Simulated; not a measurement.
# Calculated records

```
K2Mn: relaxing a made-up structure
1.0
    -1.94390    1.94390    8.72137
     1.94390   -1.94390    8.72137
     1.94390    1.94390   -8.72137
Mn K
1 2
Direct
  0.00000 0.00000 0.00000
  0.36291 0.36291 0.00000
  0.63709 0.63709 0.00000
# method: DFT, PBEsol, plane-wave PAW, files of the set soft_1, scalar-relativistic, ferromagnetic start, cell and ions relaxed at zero pressure; PAW set soft_1 (and 1 further level or step)
# program: unnamed code
# settings of one run: cutoff 420 eV, 8×8×8 k-mesh, Fermi-Dirac occupations, smearing width 0.05 eV, collinear spin, PAW set soft 1, starting moments 4 0 0 μB
# cost: 2 runs, 2.9 min in all on 4 threads of Arm Neoverse V1, shared host (the runs of this entry)
# notes: The run is spin-polarised, with a total moment of 4.49 μB a cell (absolute 4.72). Bands cross the Fermi level, so it is a metal or semimetal at this level.
# space group, relaxed: I4/mmm
# conventional cell: a = 3.888, b = 3.888, c = 17.443 Å; α = 90.0°, β = 90.0°, γ = 90.0°
# volume per atom: 43.94 Å³ (guess 45.47)
# total moment: 4.49 μB in the cell of 3 atoms
```

[Logs are printed without paths, hosts, clocks, repeated set-up lines and the standing remarks that a program may print on its own settings, such as how far it seeks lower states.]

[Hosts, paths, dates, database ids (printed as entryN), source tags and the programs' standing remarks are cut or masked in the printed files.]
